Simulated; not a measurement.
# Simulated STM of Ag(110)-(2x1)-S added row, part 2 of 3

What would an STM show on Ag(110)-(2x1)-S added row at several biases?

Plane-wave DFT, PBE, built-in PAW (the session's first sound run).

So far, work function, upper face (eV): step 2 (relaxing the slab) 5.79.

### Step 3. Images and spectra

This step: plane-wave DFT, PBE, built-in PAW; Tersoff-Hamann images.

In the Tersoff-Hamann model the current follows the density of the states between the Fermi level and the bias, at the tip's place. That density is a faint tail, so the mesh is dense, empty bands are added and converged tightly, and narrow windows give the spectrum.

Input file input.yaml:

```yaml
crystal:
  lattice:
    - [4.09, 0.0, 0.0]
    - [0.0, 5.7841334701, 0.0]
    - [0.0, 0.0, 23.6841334701]
  atoms:
    - { symbol: Ag, position: [0.0, 0.0, 0.3588900565] }
    - { symbol: Ag, position: [0.0, 0.5, 0.3588900565] }
    - { symbol: Ag, position: [0.5, 0.25, 0.4199449974] }
    - { symbol: Ag, position: [0.5, 0.75, 0.4199449974] }
    - { symbol: Ag, position: [0.0, 0.0, 0.480908146] }
    - { symbol: Ag, position: [0.0, 0.5, 0.4850039248] }
    - { symbol: Ag, position: [0.5, 0.2544677211, 0.5462006189] }
    - { symbol: Ag, position: [0.5, 0.7455322789, 0.5462006189] }
    - { symbol: Ag, position: [0.0, 0.0, 0.6010118648] }
    - { symbol: S, position: [0.5, 0.0, 0.644729153] }
kpoints:
  mp_grid: { grid: [14, 10, 1] }
hamiltonian:
  xc: pbe
scf:
  occupations: { method: fermi_dirac, width: 0.05 }
  convergence: { dr2_threshold: 1.0e-09 }
  n_extra_bands: 22
efield:
  axis: 3
  dipole_correction: true
  ramp_position: 0.97
  ramp_width: 0.06
output:
  band_densities:
    - { e_range: [-0.05, 0] }
    - { e_range: [-0.4, 0] }
    - { e_range: [-1.2, 0] }
    - { e_range: [0, 0.05] }
    - { e_range: [0, 0.4] }
    - { e_range: [0, 1.2] }
    - { e_range: [-2.0, -1.8] }
    - { e_range: [-1.8, -1.6] }
    - { e_range: [-1.6, -1.4] }
    - { e_range: [-1.4, -1.2] }
    - { e_range: [-1.2, -1.0] }
    - { e_range: [-1.0, -0.8] }
    - { e_range: [-0.8, -0.6] }
    - { e_range: [-0.6, -0.4] }
    - { e_range: [-0.4, -0.2] }
    - { e_range: [-0.2, 0.0] }
    - { e_range: [0.0, 0.2] }
    - { e_range: [0.2, 0.4] }
    - { e_range: [0.4, 0.6] }
    - { e_range: [0.6, 0.8] }
    - { e_range: [0.8, 1.0] }
    - { e_range: [1.0, 1.2] }
    - { e_range: [1.2, 1.4] }
    - { e_range: [1.4, 1.6] }
    - { e_range: [1.6, 1.8] }
    - { e_range: [1.8, 2.0] }
  band_residual_tolerance: 0.0001
  dos: { projected: true, e_range: [-5, 4] }
  write_potential: true
  write_density: true
  volumetric_format: npy
```

Command:

```console
$ dft run input.yaml --threads 4 --pin off --max-ram 6144MiB --backend cpu --events-out ev --progress --plain --runs-dir out
```

Numbers of over 12 decimals in the logs are rounded to 6 here.

What it wrote:

```text
[...]
Crystal: 10 atoms, lattice volume = 560.298 Å³
Basis set: ecut = 420 eV, 10945 PW (Γ)
Bands: 111, of which v1, the nominal top of the filled ones, is band 89 counted from 1 (88 counted from 0)
Symmetry: 4 space group operations
[...]
k-points: 48 of 140
[...]
SCF iter   1: F=—  HF=-69214.739805 eV  |F-HF|=—  |Δ(HF+E_count)|=         —  Δρ=2.37e-3  dr2=1.30e-1  ethr=1.77e-3  p=-0.223 e·Å  D=-7.20e-2 V/Å  ΔV_dip=1.71 eV  dr2_dipole=1.31e-2  V_vac-E_F(+/−)=5.76/4.06 eV  ⟨swp⟩=7.6  Hψ=22814  notcnv=0  defer=374
[...]
SCF iter  10: F=-69214.743033 eV  HF=-69214.743033 eV  |F-HF|=2.62e-10  |Δ(HF+E_count)|=   1.96e-9  Δρ=1.57e-7  dr2=1.61e-10  ethr=1.00e-12  p=-0.220 e·Å  D=-7.12e-2 V/Å  ΔV_dip=1.69 eV  dr2_dipole=1.89e-12  V_vac-E_F(+/−)=5.84/4.16 eV  ⟨swp⟩=21.6  Hψ=25305  notcnv=0
SCF 1 converged in 10 iterations: F = -69214.743033 eV  dr2 = 1.61e-10
[...]
SCF converged after 10 iterations
Free energy (F): -69214.743033 eV
[...]
Internal energy: -69214.714505 eV  (E = F + TS)
E sigma→0 (E₀):  -69214.728769 eV
Entropy (-TS):   -0.028528 eV (-2.853 meV/atom)
Fermi energy:    1.481681 eV
Dipole field:    D = -0.071201 V/Å  (p = -0.220466 e·Å, saw-weighted, corrected)
Work function:   Φ+ = 5.8430 eV   Φ− = 4.1567 eV
[...]
--- Band table (eV; the first three rows and the last of 48) ---
  k-point 0: bands = [... 85 lower, 0.2702, 1.3295, 1.4529, 1.5249, 2.0850, 2.9389, 3.0987, 4.3093, ... 18 higher]
  k-point 1: bands = [... 85 lower, 0.2246, 0.6333, 1.3510, 1.8632, 2.3077, 2.7698, 3.6490, 4.3778, ... 18 higher]
  k-point 2: bands = [... 85 lower, -0.1263, 0.3403, 1.4027, 1.4459, 2.3714, 3.7493, 3.8501, 4.5159, ... 18 higher]
  k-point 47: bands = [... 85 lower, 0.1664, 0.1926, 0.7564, 0.9577, 1.9417, 2.0448, 2.4538, 3.0548, ... 18 higher]
--- Band densities, each state counted as filled ---
  window                                       electrons  max residual (eV)  cut levels
  e_range: [-0.05, 0]                           0.128571             3.2e-6           0
  e_range: [-0.4, 0]                            1.457143             3.2e-6           0
  e_range: [-1.2, 0]                            4.885714             3.2e-6           0
  e_range: [0, 0.05]                            0.342857             3.3e-6           0
  e_range: [0, 0.4]                             1.171429             2.2e-5           0
  e_range: [0, 1.2]                             3.542857             4.6e-5           0
  e_range: [-2, -1.8]                           0.642857             2.3e-6           0
  e_range: [-1.8, -1.6]                         0.571429             2.6e-6           0
  e_range: [-1.6, -1.4]                         0.528571             2.4e-6           0
  e_range: [-1.4, -1.2]                         0.900000             2.6e-6           0
  e_range: [-1.2, -1]                           0.914286             2.6e-6           0
  e_range: [-1, -0.8]                           0.942857             2.8e-6           0
  e_range: [-0.8, -0.6]                         0.914286             2.6e-6           0
  e_range: [-0.6, -0.4]                         0.657143             2.3e-6           0
  e_range: [-0.4, -0.2]                         0.885714             2.6e-6           0
  e_range: [-0.2, 0]                            0.571429             3.2e-6           0
  e_range: [0, 0.2]                             0.685714             1.9e-5           0
  e_range: [0.2, 0.4]                           0.485714             2.2e-5           0
  e_range: [0.4, 0.6]                           0.485714             3.1e-5           0
  e_range: [0.6, 0.8]                           0.442857             4.4e-5           0
  e_range: [0.8, 1]                             0.885714             4.6e-5           0
  e_range: [1, 1.2]                             0.557143             4.6e-5           0
  e_range: [1.2, 1.4]                           0.757143             5.0e-5           0
  e_range: [1.4, 1.6]                           0.585714             4.1e-5           0
  e_range: [1.6, 1.8]                           0.514286             4.1e-5           0
  e_range: [1.8, 2]                             0.800000             3.1e-5           0
```

Elapsed: 1.7 min, on 4 threads of Arm Neoverse V2, shared host; peak memory 3.4 GiB; 6.8 min of CPU time.

Numbers from this step:

* energy at zero smearing: -69214.7288 eV
* work function, upper face: 5.843 eV
* work function, lower face: 4.157 eV
* dipole along the normal: -0.2205 e·Å
* decay constant at -0.05 V: 1.358 Å⁻¹
* decay constant at -0.4 V: 1.380 Å⁻¹
* decay constant at -1.2 V: 1.450 Å⁻¹
* decay constant at +0.05 V: 1.419 Å⁻¹
* decay constant at +0.4 V: 1.389 Å⁻¹
* decay constant at +1.2 V: 1.225 Å⁻¹
* step between the vacuum levels: 1.686 eV

Tip height over the top atom over a1 and a2. Constant current at the density 2.467e-08 e/Å^3, sample bias +0.05 V.

Ten even steps from '_' (3.91 Å) to '@' (4.84 Å):
```
++++++++**####%%%%%%@@@@@@@@@@@@@@@@@@@@@@%%%%%%####**++++++
====++++****####%%%%%%@@@@@@@@@@@@@@@@@@%%%%%%####****++++==
======++++****####%%%%%%%%@@@@@@@@@@%%%%%%%%####****++++====
--======++++****######%%%%%%%%%%%%%%%%%%######****++++======
------======++++******##################******++++======----
::::::----======++++++******************++++++======----::::
......::::::----========++++++++++++++========----::::::....
____........::::::--------------------------::::::........__
__________........::::::::::::::::::::::::::........________
____________..........::::::::::::::::::..........__________
__________........::::::::::::::::::::::::::........________
____........::::::--------------------------::::::........__
......::::::----========++++++++++++++========----::::::....
::::::----======++++++******************++++++======----::::
------======++++******##################******++++======----
--======++++****######%%%%%%%%%%%%%%%%%%######****++++======
======++++****####%%%%%%%%@@@@@@@@@@%%%%%%%%####****++++====
====++++****####%%%%%%@@@@@@@@@@@@@@@@@@%%%%%%####****++++==
++++++++**####%%%%%%@@@@@@@@@@@@@@@@@@@@@@%%%%%%####**++++++
++++++****####%%%%%%@@@@@@@@@@@@@@@@@@@@@@%%%%%%####****++++
```
Columns: a1 from 0 to 0.967; rows upwards: a2 from 0 to 0.95.

Tip height over the top atom over a1 and a2. Constant current at the density 7.351e-08 e/Å^3, sample bias +0.4 V.

Values in Å, 12 rows by 16 columns, each cell a mean:
```
4.47 4.50 4.55 4.61 4.67 4.72 4.75 4.77 4.78 4.76 4.74 4.70 4.64 4.58 4.52 4.48
4.42 4.44 4.50 4.56 4.61 4.66 4.69 4.71 4.72 4.71 4.68 4.64 4.59 4.53 4.47 4.43
4.33 4.36 4.41 4.47 4.52 4.57 4.60 4.62 4.62 4.61 4.59 4.55 4.50 4.44 4.38 4.34
4.20 4.22 4.27 4.33 4.38 4.42 4.45 4.47 4.48 4.47 4.44 4.40 4.36 4.30 4.25 4.21
4.08 4.10 4.14 4.19 4.24 4.28 4.31 4.33 4.34 4.32 4.30 4.26 4.22 4.17 4.12 4.09
4.00 4.02 4.06 4.11 4.15 4.19 4.22 4.24 4.24 4.23 4.21 4.18 4.13 4.08 4.04 4.01
4.04 4.06 4.10 4.15 4.20 4.24 4.27 4.28 4.29 4.28 4.25 4.22 4.17 4.13 4.08 4.05
4.15 4.18 4.22 4.27 4.33 4.37 4.40 4.42 4.42 4.41 4.39 4.35 4.30 4.25 4.20 4.16
4.28 4.30 4.35 4.41 4.46 4.51 4.54 4.56 4.56 4.55 4.53 4.49 4.44 4.38 4.33 4.29
4.39 4.42 4.47 4.53 4.59 4.63 4.66 4.68 4.69 4.68 4.65 4.61 4.56 4.50 4.44 4.40
4.45 4.48 4.53 4.60 4.65 4.70 4.73 4.75 4.76 4.75 4.72 4.68 4.63 4.57 4.51 4.46
4.48 4.51 4.56 4.63 4.68 4.73 4.77 4.79 4.79 4.78 4.75 4.71 4.66 4.60 4.54 4.49
```
Columns: a1 from 0 to 0.967; rows upwards: a2 from 0 to 0.95.

Tip height over the top atom over a1 and a2. Constant current at the density 2.045e-07 e/Å^3, sample bias -0.4 V.

Values in Å, 12 rows by 16 columns, each cell a mean:
```
4.59 4.61 4.64 4.67 4.71 4.74 4.76 4.78 4.78 4.77 4.75 4.73 4.69 4.66 4.62 4.60
4.52 4.53 4.56 4.60 4.64 4.67 4.70 4.71 4.71 4.70 4.69 4.66 4.62 4.58 4.55 4.52
4.39 4.41 4.44 4.48 4.52 4.55 4.58 4.59 4.60 4.59 4.57 4.54 4.50 4.46 4.42 4.40
4.17 4.19 4.23 4.27 4.32 4.35 4.38 4.40 4.40 4.39 4.37 4.34 4.30 4.25 4.21 4.18
3.94 3.97 4.01 4.05 4.10 4.14 4.17 4.18 4.19 4.18 4.15 4.12 4.08 4.03 3.98 3.95
3.78 3.80 3.84 3.89 3.94 3.98 4.01 4.02 4.03 4.02 3.99 3.96 3.92 3.87 3.82 3.79
3.86 3.88 3.92 3.97 4.02 4.06 4.09 4.10 4.11 4.10 4.08 4.04 4.00 3.95 3.90 3.87
4.09 4.11 4.15 4.19 4.24 4.27 4.30 4.32 4.32 4.31 4.29 4.26 4.22 4.17 4.13 4.10
4.30 4.32 4.36 4.40 4.44 4.47 4.50 4.51 4.52 4.51 4.49 4.46 4.42 4.38 4.34 4.31
4.48 4.49 4.52 4.56 4.60 4.63 4.66 4.67 4.68 4.67 4.65 4.62 4.58 4.55 4.51 4.48
4.57 4.58 4.61 4.65 4.69 4.72 4.74 4.76 4.76 4.75 4.73 4.71 4.67 4.63 4.60 4.58
4.61 4.63 4.66 4.69 4.73 4.76 4.78 4.80 4.80 4.79 4.77 4.74 4.71 4.67 4.64 4.62
```
Columns: a1 from 0 to 0.967; rows upwards: a2 from 0 to 0.95.

Tip height over the top atom over a1 and a2. Constant current at the density 4.198e-07 e/Å^3, sample bias -1.2 V.

Ten even steps from '_' (3.85 Å) to '@' (4.79 Å):
```
##########%%%%%%@@@@@@@@@@@@@@@@@@@@@@@@@@@@@@%%%%%%########
############%%%%%%%%@@@@@@@@@@@@@@@@@@@@@@%%%%%%%%##########
********######%%%%%%%%%%@@@@@@@@@@@@@@%%%%%%%%%%######******
++**********########%%%%%%%%%%%%%%%%%%%%%%########**********
++++++++++********##########################********++++++++
==========++++++************######************++++++========
::::--------======++++++++++++++++++++++++++======--------::
......::::::------==========================------::::::....
________....::::::--------------------------::::::....______
__________....::::::::------------------::::::::....________
________....::::::--------------------------::::::....______
......::::::------==========================------::::::....
::::--------======++++++++++++++++++++++++++======--------::
==========++++++************######************++++++========
++++++++++********##########################********++++++++
++**********########%%%%%%%%%%%%%%%%%%%%%%########**********
********######%%%%%%%%%%@@@@@@@@@@@@@@%%%%%%%%%%######******
############%%%%%%%%@@@@@@@@@@@@@@@@@@@@@@%%%%%%%%##########
##########%%%%%%@@@@@@@@@@@@@@@@@@@@@@@@@@@@@@%%%%%%########
########%%%%%%%%@@@@@@@@@@@@@@@@@@@@@@@@@@@@@@%%%%%%%%######
```
Columns: a1 from 0 to 0.967; rows upwards: a2 from 0 to 0.95.

Density over a1 and a2. Constant height 4.5 Å over the top atom, sample bias -0.4 V.

Ten even steps from '_' (0.39 × 1e-7 e/Å³) to '@' (4.98 × 1e-7 e/Å³):
```
==++++++++****####%%%%%%@@@@@@@@@@@@@@%%%%%%####****++++++++
========++++++****####%%%%%%%%%%%%%%%%%%####****++++++======
------======++++++******##############******++++++======----
------------========++++++++++++++++++++++========----------
::::::::::::::--------==================--------::::::::::::
..............::::::::::::::------::::::::::::::............
__________..........................................________
________________________..............______________________
____________________________________________________________
____________________________________________________________
____________________________________________________________
________________________..............______________________
__________..........................................________
..............::::::::::::::------::::::::::::::............
::::::::::::::--------==================--------::::::::::::
------------========++++++++++++++++++++++========----------
------======++++++******##############******++++++======----
========++++++****####%%%%%%%%%%%%%%%%%%####****++++++======
==++++++++****####%%%%%%@@@@@@@@@@@@@@%%%%%%####****++++++++
++++++++++****####%%%%@@@@@@@@@@@@@@@@@@%%%%####****++++++++
```
Columns: a1 from 0 to 0.967; rows upwards: a2 from 0 to 0.95.

The local density of states 4 A over the top atom by energy, zero at the Fermi level; values in e/(Å³ eV):

```
energy (eV)  mean over the cell  over S (atom 10)  over Ag (atom 9)
      -1.90              8.1e-7            2.5e-6            5.7e-7
      -1.70              7.4e-7            2.3e-6            5.9e-7
      -1.50              7.4e-7            1.8e-6            6.5e-7
      -1.30              1.8e-6            5.2e-6            1.5e-6
      -1.10              1.7e-6            4.4e-6            2.0e-6
      -0.90              1.4e-6            4.3e-6            9.1e-7
      -0.70              1.1e-6            2.6e-6            9.7e-7
      -0.50              6.1e-7            1.0e-6            2.6e-7
      -0.30              3.0e-6            8.1e-6            4.0e-6
      -0.10              1.1e-6            3.0e-6            1.1e-6
      -0.03              3.6e-7            7.8e-7            2.5e-7
       0.03              2.0e-6            6.4e-6            1.3e-6
       0.10              9.0e-7            2.5e-6            8.4e-7
       0.30              5.6e-7            1.4e-6            4.7e-7
       0.50              8.0e-7            1.8e-6            9.1e-7
       0.70              1.8e-6            4.1e-6            2.0e-6
       0.90              6.6e-6            1.6e-5            8.4e-6
       1.10              5.2e-6            1.5e-5            6.6e-6
       1.30              3.6e-6            8.7e-6            4.3e-6
       1.50              1.5e-6            3.9e-6            1.5e-6
       1.70              4.5e-6            1.2e-5            6.5e-6
       1.90              6.0e-6            1.5e-5            8.5e-6
```

States from -0.4 to 0 eV. The planar mean of the window's density by height over the top atom:

```
height over the top atom (Å)  planar mean of the window's density (e/Å³)
                        1.50                                      8.7e-4
                        1.75                                      4.3e-4
                        2.00                                      2.1e-4
                        2.25                                      1.0e-4
                        2.50                                      5.2e-5
                        2.75                                      2.6e-5
                        3.00                                      1.3e-5
                        3.25                                      6.5e-6
                        3.50                                      3.2e-6
                        3.75                                      1.6e-6
                        4.00                                      8.1e-7
                        4.25                                      4.1e-7
                        4.50                                      2.0e-7
                        4.75                                      1.0e-7
                        5.00                                      5.2e-8
                        5.25                                      2.6e-8
                        5.50                                      1.3e-8
                        5.75                                      6.7e-9
                        6.00                                      3.4e-9
                        6.25                                      1.7e-9
                        6.50                                     8.3e-10
                        6.75                                     4.0e-10
```

Projected DOS per atom over height of the atomic layer and energy from the Fermi level. Layers: Ag2 Ag2 Ag2 Ag2 Ag S from below.

Values in states/eV, 22 rows by 6 columns, each cell a mean:
```
0.04 0.05 0.09 0.12 0.14 0.14
0.05 0.06 0.07 0.07 0.16 0.13
0.11 0.10 0.11 0.14 0.23 0.21
0.12 0.10 0.09 0.14 0.06 0.09
0.20 0.16 0.14 0.19 0.09 0.16
0.22 0.17 0.15 0.18 0.11 0.23
0.28 0.21 0.17 0.22 0.09 0.29
0.28 0.25 0.13 0.24 0.14 0.44
0.20 0.20 0.15 0.17 0.07 0.20
0.24 0.21 0.23 0.18 0.18 0.54
0.26 0.19 0.25 0.18 0.45 1.49
0.30 0.25 0.28 0.20 0.51 1.63
0.36 0.12 0.25 0.19 0.55 1.46
0.21 0.23 0.21 0.30 0.33 1.07
0.18 0.18 0.19 0.29 0.34 0.78
0.25 0.25 0.23 0.41 0.48 0.73
1.76 1.71 1.75 1.86 1.05 0.38
4.95 3.76 3.35 3.96 2.27 0.35
4.18 2.81 3.29 4.08 3.77 0.46
4.41 2.40 2.94 3.08 3.57 0.45
3.96 3.37 3.15 3.74 2.37 0.50
2.88 3.63 2.53 2.97 2.97 0.57
```
Columns: height of the atomic layer (Å) from 8.5 to 15.3 (not evenly spaced); rows upwards: energy from the Fermi level (eV) from -4.97 to 3.92.

(Part 2 of 3 ends here.)

[Logs are printed without paths, hosts, clocks, repeated set-up lines and the standing remarks that a program may print on its own settings, such as how far it seeks lower states.]

[Hosts, paths, dates, database ids (printed as entryN), source tags and the programs' standing remarks are cut or masked in the printed files.]
